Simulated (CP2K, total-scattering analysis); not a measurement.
# Worked example: from partials to totals in CaF2

A simulated model of CaF2 at 1750 K, fixed volume, from ab initio molecular dynamics with CP2K (PBE, Gaussian and plane waves, DZVP-MOLOPT-SR basis, GTH potentials, 400 Ry, CSVR thermostat, no spin, fixed volume). The average runs over 0.84 ps of 72 atoms, so shells between rare elements are rough. Mean temperature 1675 K, largest m.s.d. 2.23 Å², energy drift -3 meV an atom (last third less first, no steady trend); the first quarter of the run is discarded. Preparation: a classical melt of ZrO2 with the elements renamed and the cell rescaled, then 0.2 ps at 2010 K with a cheaper basis (mean temperature of the first stage 2024 K), too short to forget the start in full. So short a stretch relaxes bonds and nearest shells but still remembers its start. It is a liquid as far as so short a run tells. Atom fractions Ca 0.3333, F 0.6667; masses Ca 40.078, F 18.998 u; density 2.5200 g/cm³; coherent lengths Ca 4.7, F 5.654 fm. Faber–Ziman partials at a few Q:

| Q (Å⁻¹) | S F–F | S Ca–F | S Ca–Ca |
| --- | --- | --- | --- |
| 3.00 | 1.084 | 1.657 | 0.435 |
| 4.20 | 0.954 | 0.849 | 0.787 |
| 6.00 | 0.984 | 1.221 | 0.930 |

The pair function g(CaF), r in Å, every 0.06 Å up to its first minimum: 1.83 0.02, 1.89 0.14, 1.95 0.49, 2.01 1.37, 2.07 2.43, 2.13 3.42, 2.19 3.91, 2.25 3.84, 2.31 3.61, 2.37 3.36, 2.43 2.95, 2.49 2.47, 2.55 1.95, 2.61 1.62, 2.67 1.29, 2.73 1.10, 2.79 0.80, 2.85 0.75, 2.91 0.70, 2.97 0.62, 3.03 0.55, 3.09 0.57, 3.15 0.53, 3.21 0.46, 3.27 0.47, 3.33 0.44.

**Tasks.** (a) The number density. (b) The neutron weights. (c) The neutron S(Q) at the listed Q. (d) The Bhatia–Thornton terms S_NN and S_CC there. (e) The number of F around Ca.

(a) The mean mass is 0.3333×40.078 + 0.6667×18.998 = 26.024 u, so ρ₀ = 2.5200/(26.024 × 1.66054) = 0.05831 Å⁻³.

(b) ⟨b⟩ = 0.3333×4.7 + 0.6667×5.654 = 5.336 fm. The weight of a pair is ci cj bi bj (2 − δij)/⟨b⟩²: F–F 0.499, Ca–F 0.415, Ca–Ca 0.086; they sum to 1.000.

(c) S = 1 + Σ w (Sij − 1). At 3.00 Å⁻¹: 1 + 0.042 + 0.273 − 0.049 = 1.266; Ca–F pushes up most; Ca–Ca pulls down most. At 4.20 Å⁻¹: 1 − 0.023 − 0.063 − 0.018 = 0.896; Ca–F pulls down most. At 6.00 Å⁻¹: 1 − 0.008 + 0.092 − 0.006 = 1.078; Ca–F pushes up most.

(d) S_NN = c₁²S₁₁ + c₂²S₂₂ + 2c₁c₂S₁₂ and S_CC = c₁c₂[1 + c₁c₂(S₁₁ + S₂₂ − 2S₁₂)], with 1 = Ca: 3.00 Å⁻¹: S_NN = 1.27, S_CC/(c₁c₂) = 0.60; 4.20 Å⁻¹: S_NN = 0.89, S_CC/(c₁c₂) = 1.01; 6.00 Å⁻¹: S_NN = 1.08, S_CC/(c₁c₂) = 0.88. A random mixture has S_CC/(c₁c₂) = 1; a value well above it means concentration waves of period 2π/Q: alternation near the main peak or below it, clustering toward Q = 0.

(e) n = 4πρ₀ c(F) Σ r² g Δr. The sum Σ r² g over the listed points is 238.3 Å², so n = 4π × 0.05831 × 0.6667 × 238.3 × 0.06 = 6.98; counting pairs in the frames up to 3.36 Å gives 7.00; the coarse grid accounts for the difference. By balance, each F has n c(Ca)/c(F) = 3.49 Ca.

Wall times in the study that this comes from, which may hold more runs than are used here (CP2K, dynamics, PBE, CaF2, 72 atoms), all on 4 MPI ranks of Arm Neoverse V2, shared host:

| basis | wall time |
| --- | --- |
| SZV | 14 min |
| DZVP | 1.5 h |
